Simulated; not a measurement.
# Photoemission of OH on a BN sheet in every 18 sites, part 2 of 2

Aim: core-level components, unfolded bands and work function of OH on a BN sheet in every 18 sites.

DFT, PBE, plane-wave PAW, default files, scalar-relativistic.

So far, work function, upper face (eV): step 3 (relaxation) 5.88. Also gap on the path (eV): step 2 (the plain sheet) 4.67.

## 4. Bands, DOS and potential (continued)

Peaks of A(k,E) at the labelled points: for each region the eleven nearest the zero at most, each over 6 % of that point's highest, less those above the energy where the solved bands run out; weight and spread sum the levels within three half widths or 0.3 eV, so near peaks share levels. Peaks of the spectral function:

```csv
point,weight on,E (eV),A (1/eV),weight near the peak,rms spread of levels (eV)
K,total,-8.34,4.415,1.996,0.006
K,total,-7.64,4.265,2.002,0.055
K,total,-5,0.276,0.204,0.199
K,total,-4.62,0.275,0.204,0.199
K,total,-1.88,0.267,0.091,0.014
K,total,-0.44,3.422,2.005,0.118
K,total,0.56,0.464,0.173,0
K,total,4.26,3.928,1.989,0.042
Γ,total,-5.72,3.467,1.853,0.057
Γ,total,-5.02,0.549,0.258,0.195
Γ,total,-1.84,8.591,4.071,0.013
Γ,total,4.32,3.88,1.904,0.036
M,total,-9.34,4.223,1.993,0.006
M,total,-4.6,4.444,2.166,0.056
M,total,-2.64,0.326,0.11,0.015
M,total,-1.36,3.378,2.039,0.152
M,total,0.5,0.309,0.125,0
M,total,4.38,4.178,1.976,0.009
```

The DOS has structure finer than the step of the table below, so its rows give means over 1 eV, whole bins alone (the curve runs from -20.5 to 7.22 eV). Peaks (eV: height): total -5.1: 11.9, -4.7: 12.4, 4.5: 11.1, 7.0: 12.7; N 2p -5.1: 6.59, -4.4: 7.45, -3.7: 5.82, -2.7: 5.67; B 2p -15.1: 3.80, -4.7: 3.49, 4.4: 8.31, 5.1: 4.29; O 2p -5.0: 1.43, -1.2: 2.58, -0.7: 2.74, 0.5: 2.66; B 2s -17.9: 1.21, -17.0: 0.900, -9.0: 1.16, -7.3: 0.987.

The DOS by E, zero at the Fermi level; means over each step; 7 of 8 lines; values in states/eV/cell:

```csv
E (eV),total,N 2p,B 2p,O 2p,B 2s,N 2s,O 2s
-19,0.653,0.00349,0.0187,0.0178,0.0209,0.0291,0.464
-18,2.61,0.0412,0.216,0.0197,0.677,1.05,0.473
-17,4.53,0.161,0.856,0.0269,0.804,1.92,0.580
-16,4.74,0.201,1.45,0.00264,0.549,2.45,0.0278
-15,7.10,0.107,2.59,0.00202,0.314,4.01,0.0101
-14,0.362,0.00120,0.141,8.3e-5,0.00280,0.213,2.9e-4
-13,0,0,0,0,0,0,0
-12,0,0,0,0,0,0,0
-11,0,0,0,0,0,0,0
-10,0.0257,0.0176,0.00205,2.4e-5,0.00556,2.4e-4,0
-9,5.07,3.34,0.706,0.00464,0.884,0.0846,4.1e-5
-8,4.56,2.92,0.795,0.00463,0.618,0.181,1.0e-4
-7,4.22,2.74,0.660,0.00669,0.620,0.163,3.1e-4
-6,5.44,3.38,1.21,0.129,0.497,0.139,0.00600
-5,10.3,5.71,2.71,1.00,0.344,0.100,0.140
-4,9.09,5.60,2.48,0.513,0.196,0.0670,0.0846
-3,7.12,4.70,1.82,0.425,0.0808,0.0356,0.0135
-2,6.46,4.49,1.33,0.585,0.0112,0.00656,0.00503
-1,6.44,3.97,0.508,1.90,4.1e-4,0.00244,0.00238
0,0.731,0.298,0.0231,0.397,3.2e-4,0.00235,7.8e-4
1,0.535,0.105,0.0206,0.397,3.6e-4,0.00261,8.5e-4
2,0,0,0,0,0,0,0
3,0,0,0,0,0,0,0
4,2.58,0.171,1.98,0.0156,0.0439,0.0287,0.00441
5,7.92,0.782,4.37,0.0829,0.152,0.153,0.0389
6,8.00,0.778,2.49,0.0498,0.164,0.204,0.0248
```

Sums over each group's atoms; a table of it gives point samples, which can step over narrow peaks. Table of DOS of the group by E, zero at the Fermi level; 7 of 15 lines; values in states/eV:

```csv
E (eV),next shell: N 2p,far: N 2p,centre: O 2p,centre: N 2p,next shell: B 2p,far: B 2p,centre: B 2p
-20,0,0,0,0,0,0,0
-19,6.9e-5,7.3e-6,8.4e-4,8.8e-5,1.3e-4,1.0e-4,6.5e-4
-18,0.0187,0.00619,0.00811,0.00329,0.0478,0.0496,0.0505
-17,0.110,0.0387,0.0191,0.0202,0.293,0.295,0.293
-16,0.155,0.0531,0.00278,0.0277,0.521,0.530,0.544
-15,0.0801,0.0248,0.00233,0.0150,1.20,1.17,1.05
-14,0,0,0,0,7.5e-5,7.5e-5,7.3e-5
-13,0,0,0,0,0,0,0
-12,0,0,0,0,0,0,0
-11,0,0,0,0,0,0,0
-10,5.4e-6,1.7e-6,0,1.0e-6,0,0,0
-9,2.55,0.829,0.00515,0.480,0.223,0.230,0.241
-8,1.37,0.465,0.00340,0.240,0.184,0.177,0.180
-7,1.25,0.434,0.00480,0.203,0.158,0.150,0.161
-6,1.95,0.587,0.0369,0.377,0.326,0.305,0.363
-5,4.25,1.39,1.31,0.676,0.939,0.952,0.957
-4,3.08,1.21,0.544,0.603,0.785,0.826,0.689
-3,2.98,0.920,0.340,0.424,0.605,0.610,0.539
-2,3.35,0.984,0.465,0.401,0.492,0.476,0.468
-1,2.97,0.939,1.91,0.587,0.173,0.160,0.186
0,7.3e-4,1.2e-4,0.00630,0.00132,9.8e-5,2.8e-5,2.1e-4
1,5.0e-5,2.8e-5,0.00115,2.5e-4,1.4e-5,5.4e-6,3.7e-5
2,0,0,0,0,0,0,0
3,0,0,0,0,0,0,0
4,0.00813,0.00227,0.00199,0.00228,0.0953,0.0837,0.0828
5,0.438,0.157,0.0796,0.0776,1.08,1.14,1.06
6,0.647,0.258,0.0374,0.127,1.01,1.10,1.02
7,0.814,0.255,0.0650,0.0967,1.04,0.993,1.01
```

Simulated valence spectra by photon energy, shown to 13 eV, since a deeper line would dwarf them at some energies; the 100 % can be that line's tail at the edge; this run's widths, added to any smearing of the DOS itself: Gaussian 0.15 eV, Lorentzian 0.2 eV. The intensity by binding energy, zero at the Fermi level; values in % of the maximum within 13 eV:

```csv
binding energy (eV),21.2 eV,150 eV,600 eV,1486.7 eV,8047.8 eV
-1.0,1.18,1.35,1.12,0.886,0.648
-0.5,1.87,2.18,1.71,1.25,0.789
0.0,4.08,4.93,3.62,2.35,1.11
0.5,29.0,38.4,26.6,15.1,4.04
1.0,62.5,78.8,54.2,30.8,8.16
1.5,65.5,69.3,47.4,27.2,7.84
2.0,62.3,58.0,40.1,24.2,8.98
2.5,62.7,56.8,41.0,26.9,13.2
3.0,62.7,55.5,41.4,28.8,16.7
3.5,68.6,59.9,49.2,39.4,29.7
4.0,74.3,69.4,63.2,56.8,51.3
4.5,99.7,99.0,97.6,94.3,92.2
5.0,91.6,95.6,99.0,98.8,98.6
5.5,67.0,65.7,64.9,61.7,56.6
6.0,45.5,44.8,50.1,52.1,51.0
6.5,35.2,35.7,42.1,44.9,44.3
7.0,33.0,35.6,45.7,51.3,53.2
7.5,32.1,35.5,46.8,53.4,56.0
8.0,34.0,36.7,47.8,54.2,56.7
8.5,57.1,57.3,67.0,70.9,68.7
9.0,45.0,47.7,56.7,59.7,56.4
9.5,11.4,12.4,15.2,16.2,15.6
10.0,2.31,2.73,3.85,4.56,4.97
10.5,1.24,1.67,2.74,3.51,4.11
11.0,0.833,1.33,2.53,3.44,4.21
11.5,-,1.23,2.68,3.80,4.80
12.0,-,1.27,3.13,4.59,5.91
12.5,-,1.47,3.99,5.99,7.83
```

Maxima picked by a test of local sharpness, so broad peaks and shoulders can be missing; peaks within 0.45 eV of a curve's cut are left out. Valence peaks, by row, the first 40 of 67 rows:

```csv
photon energy (eV),binding energy (eV),height (% of the maximum within 13 eV),main shell,its share (%)
21.2,8.5,57.55,N 2p,78.69
21.2,7.85,33.8,N 2p,80.71
21.2,7.3,37.63,N 2p,80.95
21.2,6.75,41.44,N 2p,79.71
21.2,4.55,100,N 2p,68.12
21.2,3.65,71.76,N 2p,75.07
21.2,3.2,66.65,N 2p,74.8
21.2,2.65,68.13,N 2p,75.42
21.2,2.15,64.72,N 2p,77.9
21.2,1.4,66.55,N 2p,72.97
21.2,1.25,66.51,N 2p,68.41
150,18.55,63.48,O 2s,85.32
150,17.35,100.2,N 2s,46.69
150,16.5,71.26,N 2s,78.63
150,16,77.12,N 2s,84.12
150,15.05,127.6,N 2s,91.99
150,8.5,57.64,N 2p,71.01
150,6.8,43.87,N 2p,67.82
150,6.15,44.85,N 2p,69.27
150,5,96.41,N 2p,57.53
150,4.6,100,N 2p,60.73
150,3.7,62.27,N 2p,77.13
150,3.25,59.81,N 2p,75.23
150,2.65,62,N 2p,74.6
150,1.15,82.78,O 2p,49.78
600,18.55,230.6,O 2s,89.25
600,17.35,340.9,N 2s,47.9
600,16.5,230.5,N 2s,84.63
600,16,250.3,N 2s,90.27
600,15.05,425.9,N 2s,96.22
600,8.5,67.35,N 2p,39.3
600,7.8,50.11,N 2s,35.19
600,7.3,53.86,B 2s,35.09
600,6.8,55.59,N 2p,34.65
600,6.2,53.79,N 2p,37.27
600,5,100,N 2p,35.92
600,4.55,98.57,N 2p,40.41
600,2.65,45.44,N 2p,66.17
600,1.15,57.01,O 2p,51.19
1487,18.55,373.8,O 2s,90.22
```

From the Fermi level. Planar mean, electrostatic potential against z:

```csv
z (Å),"planar mean, electrostatic potential (eV)"
0,5.62
1,5.36
2,5.36
3,5.36
4,5.36
5,5.29
6,3.20
7,-23.3
8,3.08
9,4.71
10,5.38
11,5.87
12,5.88
13,5.88
14,5.88
15,5.88
16,5.82
```

The intensity has structure finer than the step of the table below, so its rows give means over 1 eV, whole bins alone (the curve runs from -20.5 to 1.43 eV). Peaks (eV: height): O K -4.8: 59.3, -1.0: 99.7; O K, E along x -4.8: 115, -1.0: 64.9; O K, E along y -4.8: 36.1, -1.0: 191; O K, E along z -5.3: 31.1, -1.8: 59.8; N K -8.6: 61.9, -4.6: 99.9.

Shapes are the site's partial DOS without matrix elements, which overweights lines from ligand s bands. Table of intensity by emission energy less the core level's binding energy, zero at the Fermi level; means over each step; 7 of 12 lines; values in % of the unpolarised maximum:

```csv
emission energy less the core level's binding energy (eV),O K,"O K, E along x","O K, E along y","O K, E along z",N K,"N K, E along x","N K, E along y"
-19,0.935,2.04,0.632,0.133,0.157,0.176,0.177
-18,1.57,3.33,1.02,0.358,0.901,1.27,1.27
-17,1.34,2.66,0.812,0.565,2.53,3.72,3.72
-16,0.295,0.376,0.138,0.370,3.14,4.67,4.66
-15,0.174,0.136,0.0731,0.312,1.85,2.73,2.73
-14,0.0861,0.0930,0.0657,0.0996,0.354,0.483,0.483
-13,0.0795,0.0991,0.0745,0.0650,0.250,0.317,0.317
-12,0.0963,0.121,0.0900,0.0781,0.355,0.461,0.461
-11,0.124,0.158,0.113,0.101,0.654,0.889,0.889
-10,0.196,0.251,0.171,0.167,6.29,9.32,9.30
-9,0.481,0.608,0.389,0.444,47.5,71.1,71.1
-8,0.690,0.917,0.535,0.617,49.5,73.9,74.0
-7,1.39,1.95,0.928,1.30,44.0,65.2,65.3
-6,12.8,18.9,6.07,13.5,57.7,75.5,75.6
-5,51.0,94.9,29.8,28.5,90.0,102,102
-4,36.0,61.4,21.3,25.2,89.1,92.3,92.1
-3,25.7,16.5,12.2,48.3,76.3,62.0,61.9
-2,44.7,22.8,52.8,58.4,73.9,33.0,32.8
-1,88.0,56.7,165,42.1,57.5,3.41,3.46
0,20.5,13.9,41.1,6.48,10.7,0.631,0.657
```

Sums over each group's atoms; left-over states aren't shared out by site. Site centres, by row:

```csv
group,element,shell,occupied states,centre of occupied part (eV),centre up to the window's top (eV)
centre,N,2s,1.178,-15.34,-14.56
centre,N,2p,4.1,-5.043,-4.188
centre,O,2s,1.807,-16,-14.99
centre,O,2p,4.693,-2.853,-2.12
centre,H,1s,0.592,-12.27,-2.539
centre,B,2s,1.875,-11.25,-10.09
centre,B,2p,5.836,-8.071,-2.928
next shell,N,2s,6.956,-15.24,-14.16
next shell,N,2p,25.12,-4.742,-4.068
next shell,B,2s,1.877,-11.13,-9.626
next shell,B,2p,5.834,-7.92,-2.722
far,B,2s,1.873,-11.13,-9.568
far,B,2p,5.838,-7.91,-2.721
far,N,2s,2.322,-15.22,-13.98
far,N,2p,8.374,-4.73,-4.017
```

The spectra weight each projected shell by its atomic cross section (Dirac–Hartree–Slater) and angular factor, for linear light with the analyser at 10° from the polarisation. Broadening, on top of any smearing of the DOS itself: a Gaussian of 0.15 eV and a Lorentzian of 0.2 eV plus 0 times the binding energy (full widths), Fermi edge at 20 K. Each atom is damped by exp[−depth/(λ cos θ)], θ = 45° from the normal, λ from the universal curve. Curves are cut 10 eV under the photon energy, above any shell that the free atom's threshold puts out of reach, or at the lower edge of the window: 11.2 eV at 21.2 eV, 20.5 eV at 150 eV, 20.5 eV at 600 eV, 20.5 eV at 1486.7 eV and 20.5 eV at 8047.8 eV. Dipole terms alone, which is rough above 3 keV; no background, satellites or final-state effects.

How the area divides among the shells (%):

```csv
shell,21.2 eV,150 eV,600 eV,1486.7 eV,8047.8 eV
N 2s,0.0,30.7,56.3,64.7,69.3
N 2p,73.9,40.0,13.7,5.4,0.8
O 2s,0.0,8.0,16.1,19.2,22.2
O 2p,7.9,11.4,4.3,1.7,0.3
B 2s,2.5,7.3,9.1,8.7,7.3
B 2p,15.3,2.4,0.6,0.2,0.0
```

States with weight above 0.08 nearest the zero at K of the zone, within the window kept, -9.3 to 5.0 eV (levels that the program groups as degenerate share a row):

```csv
E (eV),"weight, total",spin
-1.88,0.08,up
-1.23,0.12,up
-0.77,0.13,down
-0.68,0.41,down
-0.45,0.47,up
-0.44,0.50,up
-0.43,0.50,down
0.56,0.17,down
4.20,0.45,up
4.22,0.46,down
```

States with weight above 0.08 nearest the zero at Γ of the zone, within the window kept, -9.3 to 5.0 eV (levels that the program groups as degenerate share a row):

```csv
E (eV),"weight, total",spin
-1.88,0.17,up
-1.85,0.97,up
-1.83,0.94,up
-1.83,1.00,down
-1.82,1.00,down
-1.23,0.08,up
0.56,0.11,down
4.20,0.09,up
4.32,0.83,up
4.34,0.86,down
```

States with weight above 0.08 nearest the zero at M of the zone, within the window kept, -9.3 to 5.0 eV (levels that the program groups as degenerate share a row):

```csv
E (eV),"weight, total",spin
-4.60,1.00,down
-2.65,0.11,up
-1.79,0.11,down
-1.38,0.58,up
-1.35,0.83,down
-1.14,0.27,up
-1.11,0.15,up
0.50,0.12,down
4.38,0.99,up
4.39,0.99,down
```

The largest force component on a free atom is 0.007 eV/Å, so the atoms are at rest for these settings too. At the Fermi level the DOS is 0.00 states/eV a cell, a small value.

## 5. Core levels by total-energy differences

Core levels are what XPS measures. Each chosen atom gets a core hole in a self-consistent pass of its own.

input.yaml reads:

```yaml
crystal:
  lattice:
    - [7.536, 0.0, 0.0]
    - [-3.768, 6.5263674429, 0.0]
    - [0.0, 0.0, 16.6427723984]
  atoms:
    - { symbol: H, position: [0.6282259092, 0.1312751313, 0.5794704603], spin: 0.3 }
    - { symbol: O_h, position: [0.4856685034, 0.0627968173, 0.5610448532], spin: 0.3 }
    - { symbol: N_h, position: [0.5608433549, 0.1137260814, 0.4221901517], spin: 0.3 }
    - { symbol: B, position: [0.448179137, 0.8894501072, 0.4235176083], spin: 0.3 }
    - { symbol: B, position: [0.1162607722, 0.2245810338, 0.4209422457] }
    - { symbol: B, position: [0.7844072869, 0.2254581271, 0.4211530554], spin: 0.3 }
    - { symbol: "N", position: [0.5602291565, 0.7798219383, 0.4217335866], spin: 0.3 }
    - { symbol: B_h, position: [0.4482067185, 0.2251985112, 0.4229187511], spin: 0.3 }
    - { symbol: B, position: [0.1160830035, 0.8911638298, 0.4209387242] }
    - { symbol: B, position: [0.7823205803, 0.5578751738, 0.4212481617] }
    - { symbol: "N", position: [0.2267391706, 0.7797810194, 0.4204599134], spin: 0.3 }
    - { symbol: B, position: [0.7822203397, 0.8907787484, 0.4213654469] }
    - { symbol: N_h, position: [0.8937778009, 0.4467629494, 0.4207469719], spin: 0.3 }
    - { symbol: N_h, position: [0.8935745072, 0.7799793971, 0.420895468] }
    - { symbol: "N", position: [0.2269362619, 0.4466531642, 0.4211554079] }
    - { symbol: "N", position: [0.5601946052, 0.4467411337, 0.4216115677], spin: 0.3 }
    - { symbol: B, position: [0.449139658, 0.5578297539, 0.4216758667] }
    - { symbol: B_h, position: [0.1162905824, 0.5581512512, 0.4208164701] }
    - { symbol: "N", position: [0.2268167838, 0.113379231, 0.4205553758], spin: 0.3 }
    - { symbol: "N", position: [0.8937413297, 0.1134112343, 0.4210010405], spin: 0.3 }
magnetization:
  spin_polarized: true
kpoints:
  mp_grid: { grid: [6, 6, 1] }
scf:
  occupations: { method: fermi_dirac, width: 0.03 }
  n_extra_bands: 16
hamiltonian:
  xc: pbe
  pseudopotentials: { kind: paw }
output:
  forces: true
  write_potential: true
  volumetric_format: []
  core_levels:
    shells: { B_h: "1s", N_h: "1s", O_h: "1s" }
    counted_from: fermi_level
efield:
  axis: 3
  dipole_correction: true
```

On the command line:

```bash
dft run input.yaml --threads 8 --pin off --max-ram 12288MiB --backend cpu --events-out ev --progress --plain --runs-dir out
```

It took 9.1 min on 8 threads of Arm Neoverse V2, shared host; peak memory 4.7 GiB.

The run ended with an error after its SCF loop had closed; no result of it is taken.

The program's message: “Error: core levels: 2 of 6 not solved. The first is N_h 12 1s: beside the hole the other atoms' moments, 0.38 μ_B in the run without it, are gone or turned over by 0.38, a larger change than a hole ca …”

## 6. What came out

```json
{
 "work function": "5.88 eV (other face 5.36 eV)"
}
```

In words: The Fermi level of OH on a BN sheet in every 18 sites lies 5.88 eV (other face 5.36 eV) below the vacuum. A full set of core levels wasn't obtained: the program found some holes in another magnetic state than the cell without them, and gave no levels for those. At 21.2 eV the valence spectrum has its highest listed peaks within 10.8 eV at 1.4 eV (N 2p), 2.6 eV (N 2p), 3.2 eV (N 2p), 3.6 eV (N 2p) and 4.5 eV (N 2p). At 1486.7 eV the valence spectrum has its highest listed peaks within 13 eV at 4.5 eV (mixed, O 2s leading), 5.0 eV (mixed, O 2s leading), 6.8 eV (mixed, N 2s leading), 7.3 eV (mixed, N 2s leading) and 8.5 eV (mixed, B 2s leading), and the deeper N 2s line at 15.1 eV is higher still. The shell named is the one with most of the intensity, cross sections included, not always the one with most states there. The state is magnetic, reached from one typed start; no other magnetic start was tried. Where the gap is narrow, the read-outs count from the Fermi level, which lies inside the gap.

[Logs are printed without paths, hosts, clocks, repeated set-up lines and the standing remarks that a program may print on its own settings, such as how far it seeks lower states.]

[Hosts, paths, dates, database ids (printed as entryN), source tags and the programs' standing remarks are cut or masked in the printed files.]

[Maps of the electrostatic potential energy from the program leave out the sawtooth potential of an applied field or a dipole correction, so their vacuum need not be flat; work functions include it.]
